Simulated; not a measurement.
## Quasiparticle gap of SnSe2 (1T monolayer)

Aim: the quasiparticle gap of SnSe2 (1T monolayer), starting from PBE.

Main program and level: unnamed code; PBE, then G0W0 on it, plane waves, PAW.

## Step 1: Starting point

The cell holds 3 atoms: 1 Sn and 2 Se. Its edges and angles: a = 3.870 Å, b = 3.870 Å, c = 33.500 Å, α = 90.0°, β = 90.0°, γ = 120.0°. It derives from Se2Sn1. Vacuum lies along c.

The start is a generated structure, not a measured one. In the band run's own cell and settings the largest force is 0.08 eV/Å. The Coulomb interaction is cut off across the vacuum.

## Step 2: Relaxation

The structure is relaxed first.

This step: DFT, PBE-D3(BJ), plane waves, PAW; PAW set soft_1.

The input, input.yaml:

```yaml
crystal:
  lattice:
    - [3.87, 0.0, 0.0]
    - [-1.935, 3.3515183126, 0.0]
    - [0.0, 0.0, 33.5]
  atoms:
    - { symbol: Sn, position: [0.0, 0.0, 0.5] }
    - { symbol: Se, position: [0.3333333333, 0.6666666667, 0.5471641791] }
    - { symbol: Se, position: [0.6666666667, 0.3333333333, 0.4528358209] }
  periodic: [true, true, false]
kpoints:
  mp_grid: { grid: [6, 6, 1] }
hamiltonian:
  xc: pbe
  dispersion: d3bj
  pseudopotentials: { kind: paw, paw: { folder: soft_1 } }
scf:
  occupations: { method: fermi_dirac, width: 0.02 }
relax:
  f_tol: 0.01
  max_steps: 100
  cell: {}
```

The run is started by

```bash
$ dft run input.yaml --threads 3 --pin off --max-ram 92160MiB --backend cuda --events-out ev --progress --plain --runs-dir out --devices 1 --max-vram 13GiB
```

Numbers of over 12 decimals in the logs are rounded to 6 here.

The log of the run:

```text
GPUs: using 1 of 1 available (devices: 1).
Engine: dft, x86_64-unknown-linux-gnu
Pseudopotentials: kind: paw
Pseudopotential: Sn, paw, valence charge 14, recommended cutoff 420 eV (normal), soft_1/Sn.paw
Pseudopotential: Se, paw, valence charge 16, recommended cutoff 420 eV (normal), soft_1/Se.paw
Functional definition: PBE
  parameter kappa = 0.804
  parameter beta = 0.066725
  exchange = pbe_x(kappa = kappa, mu = beta*pi^2/3)
  correlation = pbe_c(beta = beta)
device memory: the entry about to start is reckoned to put 3.4 GiB on a device that reports 34.4 GiB free (of which the cap on the GPU budget leaves the run 13.0 GiB)
GPU FFT provider: cuFFT
GPU libraries: cuBLAS 13.8.2, cuFFT 12.4.0, cuSOLVER 12.3.4
Crystal: 3 atoms, lattice volume = 434.508 Å³
Basis set: ecut = 420 eV, 8607 PW (Γ), exchange–correlation on 54×54×450 points (8 copies of the dense FFT grid, shifted against one another)
Bands: 28, of which v1, the nominal top of the filled ones, is band 23 counted from 1 (22 counted from 0)
Symmetry: 12 space group operations
Space group: P-3m1 (ITA 164), of the structure as read, at distance tolerance 7.6e-5 Å
k-points: 7 of 36
Non-local potential: Sn, projectors of the file, l = 0: 2, l = 1: 2, l = 2: 2, l = 3: 1
Non-local potential: Se, projectors of the file, l = 0: 2, l = 1: 2, l = 2: 3, l = 3: 1
PAW form: soft (Blöchl's): semilocal exchange-correlation on the pseudo side does not see the compensation charge
PAW one-centre angular grid: Sn, 590 points (default); XC on 64 Gauss nodes
PAW one-centre angular grid: Se, 590 points (default); XC on 64 Gauss nodes
Initial density: superposition of atomic densities (neutral atoms: chi_scale 0, normalization atom)
Initial wavefunctions: pseudopotential atomic-orbital guess
GPU buffer pool allocated for 164025 grid points (all kernels)
GPU transforms: local potential and band sums: pruned to the plane-wave sphere, on 25×25×225
Functional: x = pbe(κ = 0.804, μ = 0.219515), c = pbe(β = 0.066725)
iter 1 solved again at ethr=2.34e-3 eV; its pass at ethr=3.10e-3 eV (dr2=1.08e0 eV) is discarded
SCF iter   1: F=—  HF=-16964.501082 eV  |F-HF|=—  |Δ(HF+E_count)|=         —  Δρ=1.27e-2  dr2=1.07e0  ethr=2.34e-3  ⟨swp⟩=1.4  Hψ=1624  notcnv=0
preconditioner: auto → Resta (q_TF=auto, 1.877 Å⁻¹)  ε∞=1.3  [insulator: Δε(μ)=1.142 eV  Ē_g=15.529 eV  σ=0.020 eV  W_gap=1.00  n_scr=26 (ndim 8)  ℏωp=9.1 eV  f_vac=0.790  D(μ)=0.00/eV (n_scr^D=0)  ε∞_Penn≈1.3  vacuum switching on, ρ_ref=1.7e-2 e/Å³]
SCF iter   2: F=—  HF=-16964.235151 eV  |F-HF|=—  |Δ(HF+E_count)|=   2.66e-1  Δρ=5.54e-3  dr2=1.62e-1  ethr=2.33e-3  ⟨swp⟩=4.0  Hψ=373  notcnv=0
SCF iter   3: F=—  HF=-16964.215165 eV  |F-HF|=—  |Δ(HF+E_count)|=   2.00e-2  Δρ=2.96e-3  dr2=3.90e-2  ethr=3.52e-4  ⟨swp⟩=3.6  Hψ=395  notcnv=0  defer=6
SCF iter   4: F=—  HF=-16964.211821 eV  |F-HF|=—  |Δ(HF+E_count)|=   3.34e-3  Δρ=8.69e-4  dr2=2.65e-3  ethr=8.49e-5  ⟨swp⟩=3.0  Hψ=324  notcnv=0  defer=6
SCF iter   5: F=—  HF=-16964.212072 eV  |F-HF|=—  |Δ(HF+E_count)|=   2.50e-4  Δρ=1.34e-4  dr2=6.38e-5  ethr=5.77e-6  ⟨swp⟩=3.3  Hψ=355  notcnv=0  defer=6
SCF iter   6: F=—  HF=-16964.212192 eV  |F-HF|=—  |Δ(HF+E_count)|=   1.21e-4  Δρ=4.09e-5  dr2=6.03e-6  ethr=1.39e-7  ⟨swp⟩=3.6  Hψ=404  notcnv=0  defer=6
SCF iter   7: F=—  HF=-16964.212195 eV  |F-HF|=—  |Δ(HF+E_count)|=   3.00e-6  Δρ=1.16e-5  dr2=2.86e-7  ethr=1.31e-8  ⟨swp⟩=3.4  Hψ=330  notcnv=0  defer=6
SCF iter   8: F=-16964.212196 eV  HF=-16964.212196 eV  |F-HF|=2.15e-10  |Δ(HF+E_count)|=   3.80e-7  Δρ=1.49e-6  dr2=1.09e-8  ethr=2.17e-10  ⟨swp⟩=6.9  Hψ=856  notcnv=0
SCF 1 converged in 8 iterations: F = -16964.212196 eV  dr2 = 1.09e-8
  greatest PAW one-centre occupation: 1.000 electrons in one spin orbital (limit 2), on the Se atom at site 2 (counted from 0), in its partial waves of l = 2
relax step   1: F+E_penalty+E_count = -16964.21219576 eV  Δ(F+E_penalty+E_count) = +0.000e0 eV  max|allowed force component| = 4.542e-2 eV/Å  Δτ_max = 0.0000 Å  P = -0.748 N/m  Ω = 434.508 Å³  fix = [c, alpha, beta]  reactions: c -0.000 N/m  (8 SCF iters, dr2 threshold 1.00e-7 eV, accepted)
[...]
relax step   2: F+E_penalty+E_count = -16964.21545362 eV  Δ(F+E_penalty+E_count) = -3.258e-3 eV  max|allowed force component| = 2.028e-1 eV/Å  Δτ_max = 0.0396 Å  P = -0.323 N/m  Ω = 425.324 Å³  energy of the carried Pulay correction = +1.062e-4 eV  fix = [c, alpha, beta]  reactions: c -0.000 N/m  (6 SCF iters, dr2 threshold 3.00e-7 eV, accepted)
[...]
relax step   3: F+E_penalty+E_count = -16964.21964911 eV  Δ(F+E_penalty+E_count) = -4.195e-3 eV  max|allowed force component| = 2.765e-2 eV/Å  Δτ_max = 0.0199 Å  P = -0.144 N/m  Ω = 426.204 Å³  energy of the carried Pulay correction = +9.589e-5 eV  fix = [c, alpha, beta]  reactions: c -0.000 N/m  (5 SCF iters, dr2 threshold 3.00e-7 eV, accepted)
[...]
relax step   4: F+E_penalty+E_count = -16964.21983711 eV  Δ(F+E_penalty+E_count) = -1.880e-4 eV  max|allowed force component| = 4.332e-4 eV/Å  Δτ_max = 0.0017 Å  P = -0.026 N/m  Ω = 425.377 Å³  energy of the carried Pulay correction = +1.055e-4 eV  fix = [c, alpha, beta]  reactions: c -0.000 N/m  (4 SCF iters, dr2 threshold 4.78e-8 eV, accepted)
[...]
relax step   5: F+E_penalty+E_count = -16964.21973081 eV  Δ(F+E_penalty+E_count) = +1.063e-4 eV  max|allowed force component| = 4.341e-4 eV/Å  Δτ_max = 0.0000 Å  P = -0.026 N/m  Ω = 425.377 Å³  fix = [c, alpha, beta]  reactions: c -0.000 N/m  stress off target by 2.58e-2 N/m on what of the cell is left free  SCF on the basis re-selected at this cell (its energy is not comparable with the rows above)  (6 SCF iters)
basis re-selected at this cell: Δ(F+E_penalty+E_count) = +1.063e-4 eV, ΔP = +0.000 N/m vs the last step (what re-selecting the basis moved, of the pressure what is left beyond the Pulay correction that the steps carried, after the strain that the cell walked since its last selection, with what the two solves' SCF thresholds leave and, on support functions, any second-order correction that the steps lacked; it is no m [...]
SCF converged after 6 iterations
Free energy (F): -16964.219731 eV
Harris-Foulkes:  -16964.219731 eV  (|F-HF|=3.27e-11)
Internal energy: -16964.219731 eV  (E = F + TS)
E sigma→0 (E₀):  -16964.219731 eV
Fermi energy:    -5.580944 eV
--- Per-component energies (eV) ---
  E_band       = -1498.825307
  E_kinetic    = 389.212805
  E_local      = -108098.218608  (includes V_loc(G=0)·N_el)
  E_nonlocal   = -563.661066
  E_hartree    = 53868.374535
  E_xc         = -295.030939
  E_vxc        = -259.745434  (∫ρ·V_xc dr)
  E_paw        = -8631.801170  (= ΣΔE_a)
  E_vpaw       = -703.161947  (= ΣTr[D̂ρ^β])
  E_aug_tail   = -0.000471  (compensation charges beyond the density's cutoff)
  E_ewald      = 46367.660798
  E_disp       = -0.755613  (pairwise vdW)
  E_smearing   = -0.000000  (= −TS)
  E_closure    = -0.000000  (closes the sum)
  Σ components = -16964.219731   (vs F -16964.219731, Δ=0.00e0)
--- Forces (eV/Å), atoms counted from 1 ---
  atom   1  Sn     0.00000000     0.00000000     0.00000000
  atom   2  Se    -0.00000000    -0.00000000    -0.00043405
  atom   3  Se    -0.00000000     0.00000000     0.00043405
  max |Σ_I F_I| component: 2.31e-18 eV/Å
--- 2D stress c σ (N/m, compression-positive) ---
       -0.025806       0.000000       0.000000
       -0.000000      -0.025806       0.000000
        0.000000       0.000000      -0.000000
  P = ½ c Tr σ = -0.0258 N/m
--- Band table (eV; the first three rows and the last of 7) ---
  k-point 0: bands = [... 19 lower, -6.4302, -6.4302, -6.0430, -6.0430, -4.3817, -2.8576, -1.3478, -1.3478, ... 1 higher]
  k-point 1: bands = [... 19 lower, -7.2254, -7.0878, -6.9373, -5.9809, -3.7342, -2.1120, -1.0361 (-1.0361°), -0.8102, ... 1 higher]
  k-point 2: bands = [... 19 lower, -8.2314, -7.8640, -6.7286, -6.1903, -4.6769, -1.8000, -0.5928, -0.2721, ... 1 higher]
  k-point 6: bands = [... 19 lower, -9.6012, -9.2337, -6.8416, -6.8416, -4.1754, -0.7481, -0.7481, 0.6120, ... 1 higher]
  ° read free of the cell's end (the report's vacuum.weakly_bound_levels)
--- Relaxed structure (4 steps of the walk, 4 accepted, 1 SCFs on fresh bases) ---
  F+E_penalty+E_count = -16964.21973081 eV   max|allowed force component| = 4.341e-4 eV/Å   (the final SCF, on the basis selected at the relaxed cell)
  cell:  # Å, volume = 425.3766 Å³
    - [3.829121, 0, 0]
    - [-1.914560, 3.316116, 0]
    - [0, 0, 33.5]
  atoms:
    - { symbol: Sn, position: [0, 0, 0.5] }
    - { symbol: Se, position: [0.333333, 0.666667, 0.547704] }
    - { symbol: Se, position: [0.666667, 0.333333, 0.452296] }
```

It took 27 s on 1 × NVIDIA H100 80GB HBM3 (shared by 6 runs) with 3 threads of AMD EPYC 7R13 (Zen 3), shared host; peak memory 1 GiB.

The steps of the relaxation:

```tsv
step	energy less that of the first step (eV)	largest force component (eV/Å)	volume (Å³)
1	0.0000	0.0454	434.51
2	-0.0033	0.2028	425.32
3	-0.0075	0.0276	426.20
4	-0.0076	0.0004	425.38
5*	-0.0075	0.0004	425.38
```

Relaxation steps marked * repeat the geometry before them on a plane-wave basis chosen anew for their cell, so energy and pressure can jump there.

The run keeps the 12 symmetry operations that it works with, so distortions that break them were not tested.

```tsv
cell as run	before	after	change
a (Å)	3.870	3.829	-1.1 %
b (Å)	3.870	3.829	-1.1 %
```

The atoms that moved most (Å, along periodic axes as changes of fractional coordinates times the final cell, across vacuum about the mean position):

```tsv
atom	dx	dy	dz	length
Se2	0.000	0.000	0.018	0.018
Se3	0.000	0.000	-0.018	0.018
```

The relaxed structure:

```xyz
3
Lattice="3.8291 0.0000 0.0000 -1.9146 3.3161 0.0000 0.0000 0.0000 33.5000" Properties=species:S:1:pos:R:3
Sn    0.0000    0.0000   16.7500
Se    0.0000    2.2107   18.3481
Se    1.9146    1.1054   15.1519
```

The program's warnings for this run: band table not solved further.

## Step 3: The PBE band structure

Levels along a band path and on the mesh show where this functional puts the band edges.

This step: DFT, PBE, plane waves, PAW; PAW set soft_1.

The cell differs from the one that the last finished run ended in (c 33.500 → 29.600 Å).

The input, input.yaml:

```yaml
crystal:
  lattice:
    - [3.8291208145, 0.0, 0.0]
    - [-1.9145604073, 3.3161158995, 0.0]
    - [0.0, 0.0, 29.6]
  atoms:
    - { symbol: Sn, position: [0.0, 0.0, 0.5] }
    - { symbol: Se, position: [0.3333333333, 0.6666666667, 0.5539893705] }
    - { symbol: Se, position: [0.6666666667, 0.3333333333, 0.4460106295] }
  periodic: [true, true, false]
kpoints:
  mp_grid: { grid: [6, 6, 1] }
  band_path:
    path:
      - [0, 0, 0]
      - [0.5, 0, 0]
      - [0.3333333333333, 0.3333333333333, 0]
      - [0, 0, 0]
    npoints: 10
hamiltonian:
  xc: pbe
  pseudopotentials: { kind: paw, paw: { folder: soft_1 } }
scf:
  occupations: { method: fermi_dirac, width: 0.02 }
  n_extra_bands: 5
output:
  eigenvalues: true
  forces: true
  stress: true
  write_density: true
  write_potential: true
  elf: true
  volumetric_format: npy
```

The log of the run:

```text
[...]
GPUs: using 1 of 1 available (devices: 1).
[...]
GPU FFT provider: cuFFT
GPU libraries: cuBLAS 13.8.2, cuFFT 12.4.0, cuSOLVER 12.3.4
Crystal: 3 atoms, lattice volume = 375.855 Å³
Basis set: ecut = 420 eV, 7323 PW (Γ), exchange–correlation on 54×54×400 points (8 copies of the dense FFT grid, shifted against one another)
Bands: 28, of which v1, the nominal top of the filled ones, is band 23 counted from 1 (22 counted from 0)
Symmetry: 12 space group operations
[...]
k-points: 7 of 36
[...]
GPU buffer pool allocated for 145800 grid points (all kernels)
[...]
SCF iter   8: F=-16963.464118 eV  HF=-16963.464118 eV  |F-HF|=3.54e-9  |Δ(HF+E_count)|=   2.92e-7  Δρ=1.34e-6  dr2=7.17e-9  ethr=2.17e-10  ⟨swp⟩=22.1  Hψ=2030  notcnv=0
SCF 1 converged in 8 iterations: F = -16963.464118 eV  dr2 = 7.17e-9
[...]
NSCF: frozen V_eff on 31 k-points
SCF converged after 8 iterations
Free energy (F): -16963.464118 eV
[...]
Internal energy: -16963.464118 eV  (E = F + TS)
E sigma→0 (E₀):  -16963.464118 eV
Fermi energy:    -5.580858 eV
[...]
--- Forces (eV/Å), atoms counted from 1 ---
  atom   1  Sn     0.00000000     0.00000000     0.00000000
  atom   2  Se    -0.00000000    -0.00000000     0.08050201
  atom   3  Se     0.00000000     0.00000000    -0.08050201
  max |Σ_I F_I| component: 1.16e-18 eV/Å
--- 2D stress c σ (N/m, compression-positive) ---
        0.984532       0.000000       0.000000
        0.000000       0.984532       0.000000
        0.000000       0.000000       0.000000
  P = ½ c Tr σ = 0.9845 N/m
--- Band table (eV; the first three rows and the last of 7) ---
  k-point 0: bands = [... 19 lower, -6.4301, -6.4301, -6.0430, -6.0430, -4.3816, -2.8576, -1.3477, -1.3477, ... 1 higher]
  k-point 1: bands = [... 19 lower, -7.2254, -7.0877, -6.9372, -5.9808, -3.7341, -2.1119, -1.0361 (-1.0361°), -0.8101, ... 1 higher]
  k-point 2: bands = [... 19 lower, -8.2313, -7.8639, -6.7285, -6.1902, -4.6768, -1.7999, -0.5927, -0.2720, ... 1 higher]
  k-point 6: bands = [... 19 lower, -9.6012, -9.2336, -6.8415, -6.8415, -4.1753, -0.7480, -0.7480, 0.6121, ... 1 higher]
  ° read free of the cell's end (the report's vacuum.weakly_bound_levels)
```

Run time: 16 s. Hardware: 1 × NVIDIA H100 80GB HBM3 (shared by 6 runs) with 3 threads; peak memory 1 GiB.

Reading the cycles: dr2 is the Hartree energy of the density residual (eV), the measure of convergence; HF is the Harris–Foulkes estimate of the energy, which meets the free energy F at convergence.

This step gave:

| Item | Value |
| --- | --- |
| filled bands | 23 |
| gap | 0.7749 eV |
| valence top at | k = (0.100, 0.000, 0.000) |
| conduction bottom at | M |
| least direct gap | 1.118 eV |
| cell height | 29.60 Å |
| thickness between outer atoms | 3.196 Å |
| ionisation potential (top face) | 5.970 eV |
| electron affinity (top face) | 5.195 eV |

Over mesh and path the gap is 0.775 eV, from k = (0.100, 0.000, 0.000) to k = (0.500, 0.000, 0.000). The least direct gap found is 1.118 eV, at k = (0.500, 0.000, 0.000). On the 6×6×1 mesh alone the same run gives 0.786 eV, so that mesh misses an edge of PBE: 0.786 − 0.775 = +0.011 eV.

The electronic bands at the labelled points (eV, zero at the top of the highest nominally filled band):

```tsv
point	band 20	band 21	band 22	band 23	band 24	band 25	band 26	band 27
Γ	-0.46	-0.46	-0.07	-0.07	1.59	3.11	4.62	4.62
halfway	-1.90	-1.55	-0.86	-0.10	1.84	4.08	5.46	5.52
M	-2.32	-2.19	-0.75	-0.34	0.77	4.08	5.35	5.62
halfway	-3.05	-2.56	-0.89	-0.71	1.54	5.07	5.23	5.71
K	-3.63	-3.26	-0.87	-0.87	1.79	5.22	5.22	6.58
halfway	-2.78	-1.47	-0.93	-0.50	2.17	4.69	5.05	5.59
Γ	-0.46	-0.46	-0.07	-0.07	1.59	3.11	4.62	4.62
```

Valence density in the ca plane at fractional y = 0.000, with atoms of Sn within 0.2 Å of it. It is the smooth field of the valence electrons, not physical close to the nuclei.

Values in units of 1e0 e/Å³, 6 rows by 16 columns, each cell a mean:
```
0.0 0.0 0.0 0.0 0.0 0.0 0.0 0.2 4.1 2.7 0.1 0.0 0.0 0.0 0.0 0.0
0.0 0.0 0.0 0.0 0.0 0.0 0.1 0.2 0.4 0.4 0.2 0.1 0.0 0.0 0.0 0.0
0.0 0.0 0.0 0.0 0.0 0.0 0.1 0.3 0.2 0.2 0.3 0.1 0.0 0.0 0.0 0.0
0.0 0.0 0.0 0.0 0.0 0.0 0.1 0.3 0.2 0.2 0.3 0.1 0.0 0.0 0.0 0.0
0.0 0.0 0.0 0.0 0.0 0.0 0.1 0.2 0.9 0.7 0.1 0.0 0.0 0.0 0.0 0.0
0.0 0.0 0.0 0.0 0.0 0.0 0.0 0.2 5.7 3.8 0.1 0.0 0.0 0.0 0.0 0.0
```
Columns run along c (16.0 Å, from fractional 0.20 to 0.74 of the cell), rows up along a (3.8 Å). Atoms in or near the plane, at fractional coordinates: Sn at (0.50, 0.00).

Electrostatic potential energy in the ca plane at fractional y = 0.000, with atoms of Sn within 0.2 Å of it. With pseudopotentials it is smooth inside the atoms' cores, unlike the true potential.

Values in eV, 6 rows by 16 columns, each cell a mean:
```
  0   0   0   0   0   0  -1  -7 -19 -20  -4  -1   0   0   0   0
  0   0   0   0   0   0  -2  -5 -14 -12  -4  -1   0   0   0   0
  0   0   0   0   0   0  -3  -7  -4  -4  -7  -2   0   0   0   0
  0   0   0   0   0   0  -3  -6  -5  -5  -6  -2   0   0   0   0
  0   0   0   0   0   0  -1  -5 -19 -16  -4  -1   0   0   0   0
  0   0   0   0   0   0  -1  -8 -15 -18  -5  -1   0   0   0   0
```
Columns run along c (16.0 Å, from fractional 0.20 to 0.74 of the cell; values clipped at the 3rd and 97th percentile), rows up along a (3.8 Å). Atoms in or near the plane, at fractional coordinates: Sn at (0.50, 0.00).

(Continued in part 2 of 2.)

[Paths, hosts, dates, memory and timing lines, banners, echoed tables and standing remarks are left out of the program output.]

[Logs are printed without paths, hosts, clocks, repeated set-up lines and the standing remarks that a program may print on its own settings, such as how far it seeks lower states.]

[Runs of the session that timed out or met a known fault of the program may be left out.]

[Cells called generated may have been cut or substituted from an entry of the Crystallography Open Database or the Materials Project.]

[Hosts, paths, dates, database ids (printed as entryN), source tags and the programs' standing remarks are cut or masked in the printed files.]
